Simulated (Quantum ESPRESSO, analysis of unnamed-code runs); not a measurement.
# Vibrations at H_i in GaN (F-43m) from displaced atoms (Quantum ESPRESSO)

Aim: the highest vibrational modes at H_i in GaN (F-43m), charge +1, from forces under small displacements. Model: a cell of 54 host atoms with 1 H put in.

Calculated with Quantum ESPRESSO 7.5; Quantum ESPRESSO plane-wave DFT, PBE, GBRV 1.5 PBE potentials; relaxation and finite-displacement force constants of a defect supercell.

**1. Set-up**

The cell holds 55 atoms: 27 Ga, 27 N and 1 H. Cell: a = 9.640 Å, b = 9.640 Å, c = 9.640 Å, α = 60.0°, β = 60.0°, γ = 60.0°. It derives from GaN. Nearest the centre at fractional (0.461, 0.284, 0.461): H55 at 0.03 Å, N28 at 1.03 Å, Ga27 at 1.88 Å, Ga29 at 1.89 Å, Ga45 at 1.90 Å, N22 at 2.46 Å, N40 at 2.46 Å, N24 at 2.46 Å. The cell carries charge +1.

The host's cell was relaxed beforehand at this level; the supercell's shortest repeat is 9.6 Å, and it is sampled at the zone centre.

**2. Relaxation**

Harmonic modes want a structure without forces; the start is slightly displaced and has no symmetry.

pw.in reads:

```
&CONTROL
  calculation = 'relax'
  prefix = 'pwscf'
  outdir = './tmp'
  pseudo_dir = './pseudo'
  tprnfor = .true.
  disk_io = 'low'
  nstep = 90
  forc_conv_thr = 0.00047
  etot_conv_thr = 0.0001
/
&SYSTEM
  ibrav = 0
  nat = 55
  ntyp = 3
  ecutwfc = 45
  ecutrho = 360
  nbnd = 332
  occupations = 'smearing'
  smearing = 'fd'
  degauss = 0.00073499
  tot_charge = 1
  nosym = .true.
/
&ELECTRONS
  conv_thr = 6d-08
  electron_maxstep = 100
  mixing_beta = 0.5
/
&IONS
  ion_dynamics = 'bfgs'
/
ATOMIC_SPECIES
Ga    69.7230 ga_pbe_v1.4.uspp.F.UPF
N     14.0070 n_pbe_v1.2.uspp.F.UPF
H      1.0080 h_pbe_v1.4.uspp.F.UPF
CELL_PARAMETERS angstrom
   0.0000000000    6.8164852138    6.8164852138
   6.8164852138    0.0000000000    6.8164852138
   6.8164852138    6.8164852138    0.0000000000
ATOMIC_POSITIONS angstrom
Ga     0.0000184523    0.0044811831   -0.0041120678
N      1.1227219914    1.1292608072    1.1212061706
Ga     2.2730638920    2.2922649666   -0.0073830978
N      3.3989354834    3.4155902376    1.1414341741
Ga     4.5459046896    4.5303664552   -0.0004387773
N      5.6908338927    5.6602411266    1.1292166325
Ga     2.2436433968   -0.0193430661    2.2445357124
N      3.4047162399    1.1170691717    3.4123115723
Ga     4.5466747421    2.2693577738    2.2344103423
N      5.6723239514    3.4075150927    3.4099422417
Ga     6.7935331773    4.5371571767    2.2574839518
N      7.9404335241    5.6963178242    3.3961295868
Ga     4.5438356503    0.0132658480    4.5355694694
N      5.6787288156    1.1377378311    5.6813610714
Ga     6.7981093764    2.2733038414    4.5647058272
N      7.9293589126    3.4211333472    5.6821946552
Ga     9.0790248958    4.5743297240    4.5557573715
N     10.2067384871    5.6815220882    5.6890546886
Ga    -0.0028317319    2.2824053919    2.2711639781
N      1.1460895824    3.4298204458    3.3981076731
Ga     2.2752088171    4.5373738622    2.2740707641
N      3.3904346890    5.6717148209    3.4052996673
Ga     4.5578049339    6.8336635439    2.2523088210
N      5.6684847093    7.9622696341    3.3783563101
Ga     2.2652141899    2.2707024340    4.5631787005
N      3.4185836654    3.4033344056    5.6748757064
Ga     4.5405705448    4.5671764168    4.5379031017
N      5.6758491390    5.6856931808    5.6785927881
Ga     6.8135259503    6.7997742066    4.5441506538
N      7.9459123644    7.9700579994    5.6902006723
Ga     4.5439613216    2.2821874533    6.8113871705
N      5.6961862402    3.4081616135    7.9613168180
Ga     6.7971218151    4.5495236766    6.7911621520
N      7.9220361486    5.6758371916    7.9390671686
Ga     9.0911077436    6.8501565632    6.8040093660
N     10.2153686668    7.9556471419    7.9599612821
Ga    -0.0026460910    4.5412345209    4.5548604202
N      1.1438794835    5.6648992073    5.6792166250
Ga     2.2726910407    6.8006679444    4.5482210624
N      3.3953732597    7.9671470833    5.6832955335
Ga     4.5456630731    9.0797815264    4.5425443285
N      5.6504381504   10.2077567086    5.6858469418
Ga     2.2402332323    4.5570226037    6.7902937666
N      3.4195936844    5.6677218893    7.9642509490
Ga     4.5462877440    6.7934326897    6.8352224450
N      5.7020299521    7.9515790091    7.9484573386
Ga     6.8140872093    9.0740196668    6.8329640152
N      7.9444227037   10.2239599645    7.9406666367
Ga     4.5349323793    4.5251575986    9.1075029914
N      5.6780930312    5.6948931691   10.2249276896
Ga     6.8060691608    6.8115849349    9.0802434859
N      7.9526854692    7.9469370801   10.2202289949
Ga     9.0679683314    9.0765442628    9.1134578149
N     10.2146593224   10.2089164138   10.2297877156
H      5.1007334148    6.2593762654    5.0764965041
K_POINTS gamma
```

The run is started by

```
> OMP_NUM_THREADS=1 mpirun -n 4 pw.x -in pw.in > pw.out
```

What it wrote:

```text
[shortened: banners, details of potentials and solvers, and blank lines are left out]
     gamma-point specific algorithms are used
     one sub-group per band group will be used
     scalapack distributed-memory algorithm (size of sub-group:  2*  2 procs)
     bravais-lattice index     =            0
     lattice parameter (alat)  =      18.2169  a.u.
     unit-cell volume          =    4274.7241 (a.u.)^3
     number of atoms/cell      =           55
     number of atomic types    =            3
     number of electrons       =       648.00
     number of Kohn-Sham states=          332
     kinetic-energy cutoff     =      45.0000  Ry
     charge density cutoff     =     360.0000  Ry
     scf convergence threshold =      6.0E-08
     mixing beta               =       0.5000
     number of iterations used =            8  plain     mixing
     energy convergence thresh.=      1.0E-04
     force convergence thresh. =      4.7E-04
     Exchange-correlation=  SLA  PW   PBX  PBC
                           (   1   4   3   4   0   0   0)
     nstep                     =           90
     crystal axes: (cart. coord. in units of alat)
               a(1) = (   0.000000   0.707107   0.707107 )
               a(2) = (   0.707107   0.000000   0.707107 )
               a(3) = (   0.707107   0.707107   0.000000 )
     PseudoPot. # 1 for Ga read from file:
     ga_pbe_v1.4.uspp.F.UPF
     Pseudo is Ultrasoft + core correction, Zval = 19.0
[...]
PseudoPot. # 2 for N  read from file:
     n_pbe_v1.2.uspp.F.UPF
     Pseudo is Ultrasoft + core correction, Zval =  5.0
     PseudoPot. # 3 for H  read from file:
     h_pbe_v1.4.uspp.F.UPF
     Pseudo is Ultrasoft, Zval =  1.0
     atomic species   valence    mass     pseudopotential
     Ga               19.00    69.72300     Ga( 1.00)
     N                 5.00    14.00700     N ( 1.00)
     H                 1.00     1.00800     H ( 1.00)
     No symmetry found
     site n.     atom                  positions (alat units)
         1        Ga     tau(   1) = (   0.0000019   0.0004649  -0.0004266  )
         2        N      tau(   2) = (   0.1164653   0.1171437   0.1163081  )
         3        Ga     tau(   3) = (   0.2357958   0.2377877  -0.0007659  )
         4        N      tau(   4) = (   0.3525879   0.3543156   0.1184065  )
[...]
number of k points=     1  Fermi-Dirac smearing, width (Ry)=  0.0007
                       cart. coord. in units 2pi/alat
        k(    1) = (   0.0000000   0.0000000   0.0000000), wk =   2.0000000
     Dense  grid:   246405 G-vectors     FFT dimensions: ( 120, 120, 120)
     Smooth grid:    87056 G-vectors     FFT dimensions: (  80,  80,  80)
     starting charge     621.9997, renormalised to     648.0000
     Self-consistent Calculation
     iteration #  1     ecut=    45.00 Ry     beta= 0.50
     total energy              =  -11705.55538321 Ry
     estimated scf accuracy    <     125.82121518 Ry
     iteration #  2     ecut=    45.00 Ry     beta= 0.50
     total energy              =  -11757.20581109 Ry
     estimated scf accuracy    <      31.83625382 Ry
     iteration #  3     ecut=    45.00 Ry     beta= 0.50
     total energy              =  -11760.85703148 Ry
     estimated scf accuracy    <       1.66648208 Ry
[...]
c_bands:  2 eigenvalues not converged
[...]
estimated scf accuracy    <       0.00000226 Ry
[... 144 further cycles ...]
     iteration #  5     ecut=    45.00 Ry     beta= 0.50
     total energy              =  -11761.20284757 Ry
     estimated scf accuracy    <       0.00000002 Ry
     iteration #  6     ecut=    45.00 Ry     beta= 0.50
     total energy              =  -11761.20284757 Ry
     estimated scf accuracy    <          2.1E-09 Ry
     iteration #  7     ecut=    45.00 Ry     beta= 0.50
     End of self-consistent calculation
          k = 0.0000 0.0000 0.0000 ( 11038 PWs)   bands (ev):
   -83.1098 -82.9147 -82.9146 -82.4546 -82.4540 -82.4539 -82.3977 -82.3971
   -82.3970 -82.3825 -82.3820 -82.3819 -82.2842 -82.2841 -82.2840 -82.2664
   -82.2662 -82.2661 -82.2646 -82.2645 -82.2644 -82.2339 -82.2337 -82.2332
   -82.2331 -82.2330 -82.2327 -82.2236 -82.2235 -82.2229 -82.2228 -82.2227
[...]
the Fermi energy is    11.8336 ev
!    total energy              =  -11761.20284757 Ry
     estimated scf accuracy    <          2.5E-10 Ry
     smearing contrib. (-TS)   =      -0.00000000 Ry
     internal energy E=F+TS    =  -11761.20284757 Ry
     The total energy is F=E-TS. E is the sum of the following terms:
     one-electron contribution =   -9194.42985639 Ry
     hartree contribution      =    4935.42680041 Ry
     xc contribution           =   -1459.90599346 Ry
     ewald contribution        =   -6042.29379813 Ry
     convergence has been achieved in   7 iterations
     Forces acting on atoms (cartesian axes, Ry/au):
     atom    1 type  1   force =    -0.00001563    0.00015931   -0.00007026
     atom    2 type  2   force =    -0.00000029   -0.00053729    0.00003810
     atom    3 type  1   force =    -0.00006243    0.00028060    0.00009631
     atom    4 type  2   force =     0.00036173   -0.00006422   -0.00004565
[...]
Total force =     0.002822     Total SCF correction =     0.000133
     Energy error            =      1.7E-05 Ry
     Gradient error          =      7.7E-04 Ry/Bohr
     number of scf cycles    =  21
     number of bfgs steps    =  20
     energy             old  =  -11761.2028303416 Ry
     energy             new  =  -11761.2028475717 Ry
     CASE: energy            _new < energy            _old
     new trust radius        =       0.0047709812 bohr
     new conv_thr            =       0.0000000006 Ry
ATOMIC_POSITIONS (angstrom)
Ga               0.0007656245       -0.0122488357        0.0042878564
N                1.1311865718        1.1381876331        1.1346162026
Ga               2.2705550600        2.2679652386        0.0038852123
N                3.4004951752        3.4075298566        1.1346157754
[...]
Self-consistent Calculation
     iteration #  1     ecut=    45.00 Ry     beta= 0.50
     total energy              =  -11761.20285498 Ry
     estimated scf accuracy    <       0.00001414 Ry
     iteration #  2     ecut=    45.00 Ry     beta= 0.50
     total energy              =  -11761.20285697 Ry
     estimated scf accuracy    <       0.00000186 Ry
     iteration #  3     ecut=    45.00 Ry     beta= 0.50
     total energy              =  -11761.20285734 Ry
     estimated scf accuracy    <       0.00000046 Ry
[...]
estimated scf accuracy    <       0.00000004 Ry
     iteration #  5     ecut=    45.00 Ry     beta= 0.50
     total energy              =  -11761.20285743 Ry
     estimated scf accuracy    <          6.7E-09 Ry
     iteration #  6     ecut=    45.00 Ry     beta= 0.50
     total energy              =  -11761.20285743 Ry
     estimated scf accuracy    <          8.6E-10 Ry
     iteration #  7     ecut=    45.00 Ry     beta= 0.50
     End of self-consistent calculation
          k = 0.0000 0.0000 0.0000 ( 11038 PWs)   bands (ev):
   -83.1121 -82.9162 -82.9161 -82.4538 -82.4532 -82.4529 -82.3970 -82.3964
   -82.3961 -82.3821 -82.3815 -82.3813 -82.2843 -82.2842 -82.2842 -82.2663
   -82.2662 -82.2660 -82.2648 -82.2647 -82.2645 -82.2336 -82.2334 -82.2332
   -82.2332 -82.2330 -82.2329 -82.2232 -82.2231 -82.2229 -82.2228 -82.2227
[...]
the Fermi energy is    11.8338 ev
!    total energy              =  -11761.20285743 Ry
     estimated scf accuracy    <          8.8E-11 Ry
     smearing contrib. (-TS)   =      -0.00000000 Ry
     internal energy E=F+TS    =  -11761.20285743 Ry
     The total energy is F=E-TS. E is the sum of the following terms:
     one-electron contribution =   -9194.54226445 Ry
     hartree contribution      =    4935.48301509 Ry
     xc contribution           =   -1459.90686770 Ry
     ewald contribution        =   -6042.23674038 Ry
     convergence has been achieved in   7 iterations
     Forces acting on atoms (cartesian axes, Ry/au):
     atom    1 type  1   force =    -0.00007693    0.00007754   -0.00011236
     atom    2 type  2   force =     0.00008428   -0.00028825    0.00008737
     atom    3 type  1   force =    -0.00011568    0.00022234    0.00025732
     atom    4 type  2   force =     0.00018740   -0.00010473    0.00009846
[...]
Total force =     0.001944     Total SCF correction =     0.000094
     Energy error            =      9.9E-06 Ry
     Gradient error          =      4.4E-04 Ry/Bohr
     bfgs converged in  22 scf cycles and  21 bfgs steps
     (criteria: energy <  1.0E-04 Ry, force <  4.7E-04 Ry/Bohr)
     End of BFGS Geometry Optimization
     Final energy             =  -11761.2028574325 Ry
Begin final coordinates
ATOMIC_POSITIONS (angstrom)
Ga               0.0007656245       -0.0122488357        0.0042878564
N                1.1311865718        1.1381876331        1.1346162026
Ga               2.2705550600        2.2679652386        0.0038852123
N                3.4004951752        3.4075298566        1.1346157754
[...]
End final coordinates
   JOB DONE.
```

It took 12 min on 4 MPI ranks of Arm Neoverse V2, shared host; peak memory 1.4 GiB; 49 min of CPU time.

Relaxation path:

```
step  energy less that of the first step (eV)
   0                                   0.0000
   1                                  -1.0460
   2                                  -1.3261
   3                                  -1.3841
   4                                  -1.4183
   5                                  -1.4418
   6                                  -1.4602
   7                                  -1.4784
   8                                  -1.4915
   9                                  -1.4992
  10                                  -1.5034
  11                                  -1.5067
  12                                  -1.5102
  13                                  -1.5132
  14                                  -1.5153
  15                                  -1.5162
  16                                  -1.5166
  17                                  -1.5169
  18                                  -1.5172
  19                                  -1.5174
  20                                  -1.5177
  21                                  -1.5178
```

The atoms that moved most (Å):

| atom | dx | dy | dz | length |
| --- | --- | --- | --- | --- |
| H55 | -0.209 | 0.204 | -0.182 | 0.344 |
| N28 | -0.188 | 0.182 | -0.188 | 0.322 |
| Ga33 | 0.120 | -0.112 | 0.129 | 0.209 |
| Ga27 | -0.055 | -0.130 | -0.049 | 0.150 |
| Ga29 | 0.105 | 0.070 | -0.055 | 0.138 |
| Ga45 | -0.061 | 0.077 | 0.086 | 0.130 |
| Ga43 | 0.028 | -0.023 | 0.034 | 0.050 |
| Ga7 | 0.027 | 0.022 | 0.029 | 0.045 |

First to last step the energy falls by 1.518 eV; the largest move, 0.34 Å, is that of H55.

**3. Displaced atoms**

Forces at +u and −u give one row of force constants by a central difference; the threshold is tighter, since small differences of forces are read.

5 atoms, the light atom and those nearest to it (Ga27, N28, Ga29, Ga45 and H55) are moved by ±0.015 Å along x, y and z, one at a time: 30 runs. The first:

pw.in reads:

```
&CONTROL
  calculation = 'scf'
  prefix = 'pwscf'
  outdir = './tmp'
  pseudo_dir = './pseudo'
  tprnfor = .true.
  disk_io = 'low'
/
&SYSTEM
  ibrav = 0
  nat = 55
  ntyp = 3
  ecutwfc = 45
  ecutrho = 360
  nbnd = 332
  occupations = 'smearing'
  smearing = 'fd'
  degauss = 0.00073499
  tot_charge = 1
  nosym = .true.
/
&ELECTRONS
  conv_thr = 1d-09
  electron_maxstep = 100
  mixing_beta = 0.5
  startingpot = 'file'
  startingwfc = 'file'
/
ATOMIC_SPECIES
Ga    69.7230 ga_pbe_v1.4.uspp.F.UPF
N     14.0070 n_pbe_v1.2.uspp.F.UPF
H      1.0080 h_pbe_v1.4.uspp.F.UPF
CELL_PARAMETERS angstrom
   0.0000000000    6.8164852138    6.8164852138
   6.8164852138    0.0000000000    6.8164852138
   6.8164852138    6.8164852138    0.0000000000
ATOMIC_POSITIONS angstrom
Ga     0.0007656245   -0.0122488357    0.0042878564
N      1.1311865717    1.1381876331    1.1346162026
[... 21 atom lines left out ...]
N      5.6913049417    7.9582974030    3.4002453818
[... 2 atom lines left out ...]
Ga     4.5005219505    4.4369014566    4.4891336810
N      5.4877275987    5.8677001030    5.4907641742
Ga     6.9184030281    6.8697930389    4.4890909975
[... 15 atom lines left out ...]
Ga     4.4857621522    6.8700116406    6.9213061089
[... 9 atom lines left out ...]
H      4.8912770648    6.4631067599    4.8944195878
K_POINTS gamma
```

What it wrote:

```text
[shortened: banners, details of potentials and solvers, and blank lines are left out]
[banner, memory and clock lines left out]
     gamma-point specific algorithms are used
     one sub-group per band group will be used
     bravais-lattice index     =            0
     lattice parameter (alat)  =      18.2169  a.u.
     unit-cell volume          =    4274.7241 (a.u.)^3
     number of atoms/cell      =           55
     number of atomic types    =            3
     number of electrons       =       648.00
     number of Kohn-Sham states=          332
     kinetic-energy cutoff     =      45.0000  Ry
     charge density cutoff     =     360.0000  Ry
     scf convergence threshold =      1.0E-09
     mixing beta               =       0.5000
     number of iterations used =            8  plain     mixing
     Exchange-correlation=  SLA  PW   PBX  PBC
                           (   1   4   3   4   0   0   0)
     crystal axes: (cart. coord. in units of alat)
[...]
The initial density is read from file :
     ./tmp/pwscf.save/charge-density
     Self-consistent Calculation
     iteration #  1     ecut=    45.00 Ry     beta= 0.50
     total energy              =  -11761.18809468 Ry
     estimated scf accuracy    <       0.41369154 Ry
     iteration #  2     ecut=    45.00 Ry     beta= 0.50
[...]
total energy              =  -11761.20271586 Ry
     estimated scf accuracy    <          1.3E-09 Ry
     iteration # 12     ecut=    45.00 Ry     beta= 0.50
[...]
k = 0.0000 0.0000 0.0000 ( 11038 PWs)   bands (ev):
   -83.1161 -82.9198 -82.9197 -82.4601 -82.4579 -82.4529 -82.4027 -82.4008
[...]
the Fermi energy is    11.8339 ev
!    total energy              =  -11761.20271586 Ry
     estimated scf accuracy    <          1.4E-10 Ry
[...]
convergence has been achieved in  12 iterations
     Forces acting on atoms (cartesian axes, Ry/au):
     atom    1 type  1   force =     0.00004923   -0.00004609   -0.00023436
[...]
Total force =     0.012104     Total SCF correction =     0.000077
```

The job ended after 51 s (4 MPI ranks; peak memory 0.95 GiB).

Force on H55 when it is itself moved (eV/Å):

| move | Fx | Fy | Fz |
| --- | --- | --- | --- |
| −x | 0.2273 | -0.1707 | 0.1729 |
| +x | -0.2330 | 0.1888 | -0.1872 |
| −y | -0.1861 | 0.2352 | -0.1868 |
| +y | 0.1734 | -0.2241 | 0.1726 |
| −z | 0.1737 | -0.1706 | 0.2265 |
| +z | -0.1864 | 0.1888 | -0.2337 |

The 30 runs took 22 min together.

**4. The modes**

The force constants among the moved atoms are symmetrised, corrected on the diagonal by the sum over all atoms, weighted by the masses and diagonalised.

Frequencies (cm⁻¹): 187, 187, 246, 247, 248, 266, 269, 281, 281, 332, 510, 511, 959, 960, 3363.

The highest, neighbours within 1.3 cm⁻¹ together:

```
mode (cm⁻¹)  modes     mostly on  share
       3363      1           H55   0.94
        960      2           H55   0.98
        511      2           N28   0.94
        332      1  N28 and 3 Ga   0.97
        281      2    3 Ga atoms   0.99
        269      1    3 Ga atoms   1.00
        266      1    3 Ga atoms   0.64
        248      2    3 Ga atoms   0.99
```

With one mass changed (modes that lie mostly on that atom and can be followed):

| atom | new mass (u) | mode (cm⁻¹) | with the new mass (cm⁻¹) | old over new |
| --- | --- | --- | --- | --- |
| H55 | 2.014 | 3363 | 2452 | 1.371 |
| H55 | 2.014 | 960 | 687 | 1.397 |
| H55 | 2.014 | 959 | 686 | 1.397 |

**5. What came out**

| Item | Value |
| --- | --- |
| atoms displaced | 5 |
| highest modes | 3363, 960 (2 modes), 511 (2 modes), 332 cm⁻¹ |
| highest mode lies on | H55, share 0.94 |

**Reading.** The highest mode lies at 3363 cm⁻¹, with a share of 0.94 on H55. In the relaxed cell the nearest neighbours of H55 are N28 at 1.03 Å, Ga27 at 2.11 Å and Ga45 at 2.11 Å. A mass of 2.01 u on H55 moves the 3363 cm⁻¹ mode to 2452 cm⁻¹, a ratio of 1.371 against 1.414 for the atom alone on a fixed wall. The host's spectrum isn't part of this session; modes inside it are discrete here only because the other atoms are held. The runs told in this session's steps took 34 min of wall time together, on 4 MPI ranks. Limits: harmonic modes at zero temperature, one cell at the zone centre, and PBE's own bond lengths, which move frequencies by a few per cent; hydrogen in a bridge or a short hydrogen bond is strongly anharmonic, and modes on the outer displaced atoms depend on the cut.

[Logs are printed without paths, hosts, clocks, repeated set-up lines and the standing remarks that a program may print on its own settings, such as how far it seeks lower states.]

[Hosts, paths, dates, database ids (printed as entryN), source tags and the programs' standing remarks are cut or masked in the printed files.]
